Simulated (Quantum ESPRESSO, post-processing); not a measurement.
# SiC, zinc blende or diamond type, strained in the (001) plane, stepped through biaxial strain in the plane, part 5 of 5

Wanted: a table for SiC, zinc blende or diamond type, strained in the (001) plane against biaxial strain in the plane, and what can be fitted to it.

Quantum ESPRESSO 7.5; plane-wave DFT, PBE, GBRV ultrasoft pseudopotentials.

So far. Step 9 (Variable-cell relaxation, 3 %):  The last row is no step: it is a fresh SCF in the final cell with a new plane-wave basis, +0 meV from the row before.

### Step 10. Self-consistent run, 3 %

File m7.scf.in:

```
&control
  prefix = 'm7.scf'
  outdir = './out'
  pseudo_dir = './pseudo'
  calculation = 'scf'
  tprnfor = .true.
/
&system
  ibrav = 0
  nat = 4
  ntyp = 2
  ecutwfc = 40
  ecutrho = 200
  occupations = 'fixed'
  nbnd = 12
/
&electrons
  conv_thr = 1e-09
  mixing_beta = 0.6
  electron_maxstep = 120
/
ATOMIC_SPECIES
  Si  28.0850  si_pbe_v1.uspp.F.UPF
  C   12.0110  c_pbe_v1.2.uspp.F.UPF
CELL_PARAMETERS angstrom
  3.18909712100000 0.00000000000000 0.00000000000000
  0.00000000000000 3.18909712100000 0.00000000000000
  0.00000000000000 0.00000000000000 4.28847496200000
ATOMIC_POSITIONS crystal
  Si  0.000000000000 0.000000000000 0.000000000000
  C   0.500000000000 0.000000000000 0.249999276900
  Si  0.500000000000 0.500000000000 0.500000000000
  C   0.000000000000 0.500000000000 0.750000723100
K_POINTS automatic
  8 8 6 0 0 0
```

Command:

```sh
$ OMP_NUM_THREADS=1 mpirun -n 4 pw.x -nk 4 -in m7.scf.in > m7.scf.out
```

The program printed:

```text
[banner, memory and clock lines left out]
Program PWSCF v.7.5 starts
[...]
Message from routine setup:
[...]
number of electrons       =        16.00
     number of Kohn-Sham states=           12
     kinetic-energy cutoff     =      40.0000  Ry
     charge density cutoff     =     200.0000  Ry
[...]
number of k points=    60
[...]
Dense  grid:    14133 G-vectors     FFT dimensions: (  27,  27,  40)
[...]
Starting wfcs are   16 randomized atomic wfcs
[...]
estimated scf accuracy    <       0.82230117 Ry
[...]
estimated scf accuracy    <       0.14000682 Ry
[...]
estimated scf accuracy    <       0.00567552 Ry
[...]
estimated scf accuracy    <       0.00279592 Ry
[...]
estimated scf accuracy    <       0.00005488 Ry
[...]
estimated scf accuracy    <       0.00000692 Ry
[...]
estimated scf accuracy    <       0.00000002 Ry
[...]
estimated scf accuracy    <       0.00000028 Ry
[...]
estimated scf accuracy    <          5.1E-09 Ry
[...]
estimated scf accuracy    <          1.5E-09 Ry
[...]
highest occupied, lowest unoccupied level (ev):     9.0300    9.9567
!    total energy              =     -42.22751055 Ry
     estimated scf accuracy    <          1.1E-11 Ry
[...]
one-electron contribution =      10.26969744 Ry
     hartree contribution      =       4.73556573 Ry
     xc contribution           =     -16.08080731 Ry
     ewald contribution        =     -41.15196641 Ry
     convergence has been achieved in  11 iterations
[...]
Total force =     0.000005     Total SCF correction =     0.000000
[...]
```

Run time: 8.3 s. Hardware: 4 MPI ranks of Intel Xeon at 2.70GHz, shared host; peak memory 0.28 GiB; 31 s of CPU time.

This step gave:

```
free energy                          : -574.5345 eV
valence top, on the run's zero       : 9.030 eV
conduction bottom, on the run's zero : 9.957 eV
gap by band count                    : 0.9267 eV
```

### Step 11. Complex bands with pwcond.x, 3 %

File m7.cbs.in:

```
&inputcond
  outdir = './out'
  prefixl = 'm7.scf'
  band_file = 'm7.cbs'
  ikind = 0
  ewind = 4.0
  epsproj = 1e-05
  nz1 = 7
  energy0 = 4.5
  denergy = -0.1
/
3
  0.00000000 0.00000000 1.00000000
  0.50000000 0.00000000 1.00000000
  0.50000000 0.50000000 1.00000000
56
```

Command:

```sh
$ OMP_NUM_THREADS=1 mpirun -n 4 pwcond.x -in m7.cbs.in > m7.cbs.out
```

The program printed:

```text
[banner, memory and clock lines left out]
Program PWCOND v.7.5 starts
[citation notice left out]

[...]
./out/m7.scf.save/

     IMPORTANT: XC functional enforced from input :
     Exchange-correlation= PBE
                           (   1   4   3   4   0   0   0)
     Any further DFT definition will be discarded
     Please, verify this is what you really want

     Reading collected, re-writing distributed wavefunctions

===== INPUT FILE containing the left lead =====

     GEOMETRY:

     lattice parameter (alat)  =       6.0265  a.u.
[...]
Left moving states:
   k1(2pi/a)   k2(2pi/a)   E-Ef (eV)
  -0.3319780   0.0000000   4.4000000
   0.4015182  -0.0000000   4.4000000
[... further energies and points left out ...]
---  E-Ef =   -0.9000000  k =    0.5000000   0.5000000
---  ie =         55  ik =          3
 Nchannels of the left tip =            0
 Right moving states:
   k1(2pi/a)   k2(2pi/a)   E-Ef (eV)
 Left moving states:
   k1(2pi/a)   k2(2pi/a)   E-Ef (eV)

---  E-Ef =   -1.0000000  k =    0.5000000   0.5000000
---  ie =         56  ik =          3
 Nchannels of the left tip =            0
 Right moving states:
   k1(2pi/a)   k2(2pi/a)   E-Ef (eV)
 Left moving states:
   k1(2pi/a)   k2(2pi/a)   E-Ef (eV)

[...]
```

Wall time 1.7 min (4 MPI ranks); peak memory 0.26 GiB; 6.7 min of CPU time.

K across = (0, 0) in the cell's reciprocal vectors; values within 0.0025 1/Å of each other count once, columns are sorted by size at each energy, a dash where no further value was kept. Im kz of the slowest decaying states against energy, zero at the highest filled level of the SCF mesh:

| energy (eV) | decay 1 (Å⁻¹) | decay 2 (Å⁻¹) | decay 3 (Å⁻¹) |
| --- | --- | --- | --- |
| -1.00 | 0.563 | 1.07 | 1.94 |
| -0.70 | 0.517 | 1.03 | 1.92 |
| -0.50 | 0.484 | 1.01 | 1.90 |
| -0.20 | 0.129 | 0.43 | 0.967 |
| 0.00 | 0.022 | 0.211 | 0.391 |
| 0.30 | 0.162 | 0.285 | 0.322 |
| 0.60 | 0.22 | 0.233 | 0.336 |
| 0.80 | 0.145 | 0.248 | 0.362 |
| 1.10 | 0.28 | 0.394 | 0.764 |
| 1.40 | 0.303 | 0.418 | 0.709 |
| 1.60 | 0.315 | 0.431 | 0.671 |
| 1.90 | 0.329 | 0.446 | 0.609 |
| 2.10 | 0.335 | 0.454 | 0.564 |
| 2.40 | 0.341 | 0.462 | 0.49 |
| 2.70 | 0.342 | 0.405 | 0.467 |
| 2.90 | 0.337 | 0.341 | 0.469 |
| 3.20 | 0.201 | 0.336 | 0.468 |
| 3.50 | 0.327 | 0.465 | 1.57 |
| 3.70 | 0.319 | 0.461 | 1.55 |
| 4.00 | 0.302 | 0.452 | 1.53 |
| 4.20 | 0.287 | 0.445 | 1.51 |
| 4.50 | 0.259 | 0.431 | 1.48 |

### Step 12. Relaxing cell and ions, 4 %

File m8.relax.in:

```
&control
  prefix = 'm8.relax'
  outdir = './out'
  pseudo_dir = './pseudo'
  nstep = 40
  forc_conv_thr = 0.001
  calculation = 'vc-relax'
/
&system
  ibrav = 0
  nat = 4
  ntyp = 2
  ecutwfc = 50
  ecutrho = 250
  occupations = 'fixed'
/
&electrons
  conv_thr = 1e-10
  mixing_beta = 0.6
  electron_maxstep = 120
/
&ions
/
&cell
  cell_dofree = 'z'
  press_conv_thr = 0.3
/
ATOMIC_SPECIES
  Si  28.0850  si_pbe_v1.uspp.F.UPF
  C   12.0110  c_pbe_v1.2.uspp.F.UPF
CELL_PARAMETERS angstrom
  3.22005922888000 0.00000000000000 0.00000000000000
  0.00000000000000 3.22005922888000 0.00000000000000
  0.00000000000000 0.00000000000000 4.37841118700000
ATOMIC_POSITIONS crystal
  Si  0.000000000000 0.000000000000 0.000000000000
  C   0.500000000000 0.000000000000 0.249999454300
  Si  0.500000000000 0.500000000000 0.500000000000
  C   0.000000000000 0.500000000000 0.750000545700
K_POINTS automatic
  8 8 6 0 0 0
```

Command:

```sh
$ OMP_NUM_THREADS=1 mpirun -n 4 pw.x -nk 4 -in m8.relax.in > m8.relax.out
```

The program printed:

```text
[banner, memory and clock lines left out]
Program PWSCF v.7.5 starts
[...]
Message from routine setup:
[...]
number of electrons       =        16.00
     number of Kohn-Sham states=            8
     kinetic-energy cutoff     =      50.0000  Ry
     charge density cutoff     =     250.0000  Ry
[...]
number of k points=    60
[...]
Dense  grid:    20373 G-vectors     FFT dimensions: (  32,  32,  45)
[...]
Starting wfcs are   16 randomized atomic wfcs
[...]
estimated scf accuracy    <       0.78235409 Ry
[...]
estimated scf accuracy    <       0.11648991 Ry
[...]
estimated scf accuracy    <       0.00977200 Ry
[...]
estimated scf accuracy    <       0.00949424 Ry
[...]
estimated scf accuracy    <       0.00203827 Ry
[...]
estimated scf accuracy    <       0.00000375 Ry
[...]
estimated scf accuracy    <       0.00011189 Ry
[...]
estimated scf accuracy    <       0.00005827 Ry
[...]
estimated scf accuracy    <       0.00000286 Ry
[...]
estimated scf accuracy    <       0.00000524 Ry
[...]
estimated scf accuracy    <       0.00000016 Ry
[...]
estimated scf accuracy    <       0.00000012 Ry
[...]
estimated scf accuracy    <       0.00000005 Ry
[...]
estimated scf accuracy    <          5.1E-09 Ry
[...]
estimated scf accuracy    <       0.00000001 Ry
[...]
estimated scf accuracy    <          5.3E-09 Ry
[...]
estimated scf accuracy    <          2.7E-09 Ry
[...]
estimated scf accuracy    <          2.0E-10 Ry
[...]
highest occupied level (ev):     8.5039
!    total energy              =     -42.22058759 Ry
     estimated scf accuracy    <          1.3E-11 Ry
[...]
one-electron contribution =       9.54362551 Ry
     hartree contribution      =       4.80157324 Ry
     xc contribution           =     -15.96609185 Ry
     ewald contribution        =     -40.59969449 Ry
     convergence has been achieved in  19 iterations
[...]
Total force =     0.000001     Total SCF correction =     0.000000
[...]
estimated scf accuracy    <       0.00011311 Ry
[...]
estimated scf accuracy    <       0.00001221 Ry
[...]
estimated scf accuracy    <       0.00000127 Ry
[...]
estimated scf accuracy    <       0.00000043 Ry
[...]
estimated scf accuracy    <       0.00000009 Ry
[...]
estimated scf accuracy    <          2.0E-09 Ry
[...]
estimated scf accuracy    <          6.0E-10 Ry
[...]
estimated scf accuracy    <          1.4E-10 Ry
[...]
highest occupied level (ev):     8.7303
!    total energy              =     -42.22239778 Ry
     estimated scf accuracy    <          2.2E-11 Ry
[...]
one-electron contribution =       9.80843463 Ry
     hartree contribution      =       4.77395833 Ry
     xc contribution           =     -16.00500074 Ry
     ewald contribution        =     -40.79979000 Ry
     convergence has been achieved in   9 iterations
[...]
Total force =     0.000001     Total SCF correction =     0.000000
[...]
estimated scf accuracy    <       0.00010914 Ry
[...]
estimated scf accuracy    <       0.00001163 Ry
[...]
estimated scf accuracy    <       0.00000123 Ry
[...]
estimated scf accuracy    <       0.00000039 Ry
[...]
estimated scf accuracy    <       0.00000009 Ry
[...]
estimated scf accuracy    <          1.6E-09 Ry
[...]
estimated scf accuracy    <          6.1E-10 Ry
[...]
estimated scf accuracy    <          1.6E-10 Ry
[...]
estimated scf accuracy    <          1.6E-11 Ry
[...]
estimated scf accuracy    <          3.7E-12 Ry
[...]
estimated scf accuracy    <          1.2E-12 Ry
[...]
highest occupied level (ev):     8.9573
!    total energy              =     -42.22298054 Ry
     estimated scf accuracy    <          3.7E-14 Ry
[...]
one-electron contribution =      10.07838890 Ry
     hartree contribution      =       4.74486610 Ry
     xc contribution           =     -16.04358855 Ry
     ewald contribution        =     -41.00264699 Ry
     convergence has been achieved in  12 iterations
[...]
Total force =     0.000000     Total SCF correction =     0.000000
[...]
estimated scf accuracy    <       0.00000002 Ry
[...]
estimated scf accuracy    <          1.7E-09 Ry
[...]
estimated scf accuracy    <          1.8E-10 Ry
[...]
estimated scf accuracy    <          5.6E-11 Ry
[...]
estimated scf accuracy    <          1.5E-11 Ry
[...]
highest occupied level (ev):     8.9545
!    total energy              =     -42.22298063 Ry
     estimated scf accuracy    <          1.8E-13 Ry
[...]
one-electron contribution =      10.07499950 Ry
     hartree contribution      =       4.74523878 Ry
     xc contribution           =     -16.04311118 Ry
     ewald contribution        =     -41.00010773 Ry
     convergence has been achieved in   6 iterations
[...]
Total force =     0.000000     Total SCF correction =     0.000000
[...]
number of electrons       =        16.00
     number of Kohn-Sham states=            8
     kinetic-energy cutoff     =      50.0000  Ry
     charge density cutoff     =     250.0000  Ry
[...]
number of k points=    60
[...]
Dense  grid:    19941 G-vectors     FFT dimensions: (  32,  32,  45)
[...]
Starting wfcs are   16 randomized atomic wfcs
[...]
estimated scf accuracy    <       0.81876190 Ry
[...]
estimated scf accuracy    <       0.11497427 Ry
[...]
estimated scf accuracy    <       0.01023966 Ry
[...]
estimated scf accuracy    <       0.01030432 Ry
[...]
estimated scf accuracy    <       0.00199385 Ry
[...]
estimated scf accuracy    <       0.00000483 Ry
[...]
estimated scf accuracy    <       0.00009235 Ry
[...]
estimated scf accuracy    <       0.00004450 Ry
[...]
estimated scf accuracy    <       0.00000270 Ry
[...]
estimated scf accuracy    <       0.00000151 Ry
[...]
estimated scf accuracy    <       0.00000035 Ry
[...]
estimated scf accuracy    <          4.5E-09 Ry
[...]
estimated scf accuracy    <          1.2E-09 Ry
[...]
estimated scf accuracy    <          5.5E-09 Ry
[...]
estimated scf accuracy    <       0.00000001 Ry
[...]
estimated scf accuracy    <       0.00000001 Ry
[...]
estimated scf accuracy    <       0.00000001 Ry
[...]
estimated scf accuracy    <          7.6E-09 Ry
[...]
estimated scf accuracy    <          4.3E-09 Ry
[...]
estimated scf accuracy    <          3.9E-10 Ry
[...]
estimated scf accuracy    <          4.1E-11 Ry
[...]
highest occupied level (ev):     8.9545
!    total energy              =     -42.22297026 Ry
     estimated scf accuracy    <          1.8E-13 Ry
[...]
one-electron contribution =      10.07501198 Ry
     hartree contribution      =       4.74523121 Ry
     xc contribution           =     -16.04310571 Ry
     ewald contribution        =     -41.00010773 Ry
     convergence has been achieved in  22 iterations
[...]
Total force =     0.000000     Total SCF correction =     0.000000
[...]
```

It took 46 s on 4 MPI ranks; peak memory 0.33 GiB.

The steps of the relaxation:

| step | energy less that of the first step (eV) | largest force (eV/Å) | volume (Å³) |
| --- | --- | --- | --- |
| 1 | 0.0000 | 0.0000 | 45.40 |
| 2 | -0.0246 | 0.0000 | 44.76 |
| 3 | -0.0326 | 0.0000 | 44.13 |
| 4 | -0.0326 | 0.0000 | 44.14 |
| 5 | -0.0324 | 0.0000 | 44.14 |

| conventional cell, symmetrised | before | after | change |
| --- | --- | --- | --- |
| a (Å) | 3.220 | 3.220 | +0.0 % |
| b (Å) | 3.220 | 3.220 | +0.0 % |
| c (Å) | 4.378 | 4.257 | -2.8 % |
| volume (Å³/atom) | 11.35 | 11.04 | -2.8 % |

The relaxed structure:

```xyz
4
Lattice="3.2201 0.0000 0.0000 0.0000 3.2201 0.0000 0.0000 0.0000 4.2572" Properties=species:S:1:pos:R:3 pbc="T T T"
Si    0.0000    0.0000    0.0000
C     1.6100    0.0000    1.0643
Si    1.6100    1.6100    2.1286
C     0.0000    1.6100    3.1929
```

 The last row is no step: it is a fresh SCF in the final cell with a new plane-wave basis, +0 meV from the row before.

This step gave:

```
free energy                    : -574.4728 eV
valence top, on the run's zero : 8.954 eV
```

### Step 13. Self-consistent run, 4 %

File m8.scf.in:

```
&control
  prefix = 'm8.scf'
  outdir = './out'
  pseudo_dir = './pseudo'
  calculation = 'scf'
  tprnfor = .true.
/
&system
  ibrav = 0
  nat = 4
  ntyp = 2
  ecutwfc = 40
  ecutrho = 200
  occupations = 'fixed'
  nbnd = 12
/
&electrons
  conv_thr = 1e-09
  mixing_beta = 0.6
  electron_maxstep = 120
/
ATOMIC_SPECIES
  Si  28.0850  si_pbe_v1.uspp.F.UPF
  C   12.0110  c_pbe_v1.2.uspp.F.UPF
CELL_PARAMETERS angstrom
  3.22005922900000 0.00000000000000 0.00000000000000
  0.00000000000000 3.22005922900000 0.00000000000000
  0.00000000000000 0.00000000000000 4.25719667400000
ATOMIC_POSITIONS crystal
  Si  0.000000000000 0.000000000000 0.000000000000
  C   0.500000000000 0.000000000000 0.249999242400
  Si  0.500000000000 0.500000000000 0.500000000000
  C   0.000000000000 0.500000000000 0.750000757600
K_POINTS automatic
  8 8 6 0 0 0
```

Command:

```sh
$ OMP_NUM_THREADS=1 mpirun -n 4 pw.x -nk 4 -in m8.scf.in > m8.scf.out
```

The program printed:

```text
[banner, memory and clock lines left out]
Program PWSCF v.7.5 starts
[...]
Message from routine setup:
[...]
number of electrons       =        16.00
     number of Kohn-Sham states=           12
     kinetic-energy cutoff     =      40.0000  Ry
     charge density cutoff     =     200.0000  Ry
[...]
number of k points=    60
[...]
Dense  grid:    14333 G-vectors     FFT dimensions: (  27,  27,  40)
[...]
Starting wfcs are   16 randomized atomic wfcs
[...]
estimated scf accuracy    <       0.81258727 Ry
[...]
estimated scf accuracy    <       0.14524082 Ry
[...]
estimated scf accuracy    <       0.00570255 Ry
[...]
estimated scf accuracy    <       0.00288191 Ry
[...]
estimated scf accuracy    <       0.00008818 Ry
[...]
estimated scf accuracy    <       0.00001291 Ry
[...]
estimated scf accuracy    <       0.00000008 Ry
[...]
estimated scf accuracy    <       0.00000026 Ry
[...]
estimated scf accuracy    <       0.00000001 Ry
[...]
estimated scf accuracy    <          2.0E-09 Ry
[...]
highest occupied, lowest unoccupied level (ev):     8.9552    9.7456
!    total energy              =     -42.22235730 Ry
     estimated scf accuracy    <          2.3E-10 Ry
[...]
one-electron contribution =      10.07600665 Ry
     hartree contribution      =       4.74465281 Ry
     xc contribution           =     -16.04290902 Ry
     ewald contribution        =     -41.00010774 Ry
     convergence has been achieved in  11 iterations
[...]
Total force =     0.000006     Total SCF correction =     0.000000
[...]
```

Wall time 7 s (4 MPI ranks); peak memory 0.28 GiB.

This step gave:

| Quantity | Value |
| --- | --- |
| free energy | -574.4644 eV |
| valence top, on the run's zero | 8.955 eV |
| conduction bottom, on the run's zero | 9.746 eV |
| gap by band count | 0.7904 eV |

### Step 14. Complex bands with pwcond.x, 4 %

m8.cbs.in, as its differences from the input of step 11:

```diff
@@ -2,4 +2,4 @@
   outdir = './out'
-  prefixl = 'm7.scf'
-  band_file = 'm7.cbs'
+  prefixl = 'm8.scf'
+  band_file = 'm8.cbs'
   ikind = 0
```

Command:

```sh
$ OMP_NUM_THREADS=1 mpirun -n 4 pwcond.x -in m8.cbs.in > m8.cbs.out
```

The program printed:

```text
[banner, memory and clock lines left out]
Program PWCOND v.7.5 starts
[citation notice left out]

[...]
./out/m8.scf.save/

     IMPORTANT: XC functional enforced from input :
     Exchange-correlation= PBE
                           (   1   4   3   4   0   0   0)
     Any further DFT definition will be discarded
     Please, verify this is what you really want

     Reading collected, re-writing distributed wavefunctions

===== INPUT FILE containing the left lead =====

     GEOMETRY:

     lattice parameter (alat)  =       6.0850  a.u.
[...]
Left moving states:
   k1(2pi/a)   k2(2pi/a)   E-Ef (eV)
  -0.3625862   0.0000000   4.4000000
   0.3794039  -0.0000000   4.4000000
[... further energies and points left out ...]
---  E-Ef =   -0.9000000  k =    0.5000000   0.5000000
---  ie =         55  ik =          3
 Nchannels of the left tip =            0
 Right moving states:
   k1(2pi/a)   k2(2pi/a)   E-Ef (eV)
 Left moving states:
   k1(2pi/a)   k2(2pi/a)   E-Ef (eV)

---  E-Ef =   -1.0000000  k =    0.5000000   0.5000000
---  ie =         56  ik =          3
 Nchannels of the left tip =            0
 Right moving states:
   k1(2pi/a)   k2(2pi/a)   E-Ef (eV)
 Left moving states:
   k1(2pi/a)   k2(2pi/a)   E-Ef (eV)

[...]
```

Wall time 83 s (4 MPI ranks); peak memory 0.26 GiB.

K across = (0, 0) in the cell's reciprocal vectors; values within 0.0025 1/Å of each other count once, columns are sorted by size at each energy, a dash where no further value was kept. The Im kz of the slowest decaying states by energy, zero at the highest filled level of the SCF mesh:

| energy (eV) | decay 1 (Å⁻¹) | decay 2 (Å⁻¹) | decay 3 (Å⁻¹) |
| --- | --- | --- | --- |
| -1.00 | 0.534 | 1.03 | 1.90 |
| -0.70 | 0.488 | 0.989 | 1.87 |
| -0.50 | 0.454 | 0.962 | 1.86 |
| -0.20 | 0.174 | 0.399 | 0.918 |
| 0.00 | 0.021 | 0.239 | 0.357 |
| 0.30 | 0.16 | 0.282 | 0.304 |
| 0.60 | 0.177 | 0.217 | 0.35 |
| 0.80 | 0.245 | 0.374 | 0.757 |
| 1.10 | 0.275 | 0.403 | 0.703 |
| 1.40 | 0.298 | 0.426 | 0.644 |
| 1.60 | 0.309 | 0.438 | 0.602 |
| 1.90 | 0.322 | 0.452 | 0.534 |
| 2.10 | 0.327 | 0.459 | 0.484 |
| 2.40 | 0.332 | 0.4 | 0.467 |
| 2.70 | 0.296 | 0.332 | 0.471 |
| 2.90 | 0.201 | 0.33 | 0.472 |
| 3.20 | 0.323 | 0.471 | 1.55 |
| 3.50 | 0.312 | 0.467 | 1.52 |
| 3.70 | 0.302 | 0.462 | 1.50 |
| 4.00 | 0.281 | 0.453 | 1.48 |
| 4.20 | 0.264 | 0.444 | 1.46 |
| 4.50 | 0.229 | 0.429 | 1.43 |

### Step 15. The series side by side

The series in one table, energies over the lowest:

| biaxial strain in the plane | energy (eV) | gap on the mesh (eV) | peak of the slowest decay at Γ (1/Å) | energy of that peak over the valence top (eV) | peak of the slowest decay at (1/2, 0) (1/Å) |
| --- | --- | --- | --- | --- | --- |
| -4 % | 0.1950 | 0.9647 | 0.335 | 1 | - |
| -3 % | 0.1075 | 1.078 | 0.32 | 1 | - |
| -2 % | 0.0469 | 1.181 | 0.3 | 1 | - |
| -1 % | 0.0116 | 1.282 | 0.284 | 0.9 | - |
| 0 % | 0.0000 | 1.381 | 0.268 | 0.9 | - |
| 1 % | 0.0108 | 1.222 | 0.253 | 0.8 | - |
| 2 % | 0.0426 | 1.07 | 0.238 | 0.7 | - |
| 3 % | 0.0942 | 0.9267 | 0.22 | 0.6 | - |
| 4 % | 0.1643 | 0.7904 | 0.201 | 0.5 | 0.371 |

### Step 16. By hand

Within ±2 % E = 111.9 eV × ε². With E = V M ε² for equal strain along both axes, M = 111.9/41.97 Å³ × 160.2 = 427 GPa.

### Step 17. Results

* gap on the mesh, at -4 % and at 4 %: 0.96, 0.79 eV
* peak of the slowest decay at Γ, at -4 % and at 4 %: 0.34, 0.20 1/Å
* energy of that peak over the valence top, at -4 % and at 4 %: 1.00, 0.50 eV
* biaxial modulus, with c free: 427 GPa

In words: The series holds 9 members; biaxial modulus, with c free: 427 GPa (PBE, GBRV ultrasoft). From -4 % to 4 % the gap on the mesh goes from 0.96 to 0.79 eV by way of 1.38 at 0 %. Strain of either sign splits the degenerate band edges, which is one way to get a peak at zero. From -4 % to 4 % the peak of the slowest decay at Γ falls from 0.34 to 0.20 1/Å. From -4 % to 4 % the energy of that peak over the valence top falls from 1.00 to 0.50 eV. Atoms keep their symmetric sites, so polar or tilted distortions are left out; semilocal gaps and decay constants are too small; no spin-orbit coupling; three points across.

[Logs are printed without paths, hosts, clocks, repeated set-up lines and the standing remarks that a program may print on its own settings, such as how far it seeks lower states.]

[Hosts, paths, dates, database ids (printed as entryN), source tags and the programs' standing remarks are cut or masked in the printed files.]

[Maps of the electrostatic potential energy from the unnamed code leave out the sawtooth potential of an applied field or a dipole correction, so their vacuum need not be flat; planar profiles and work functions include it.]
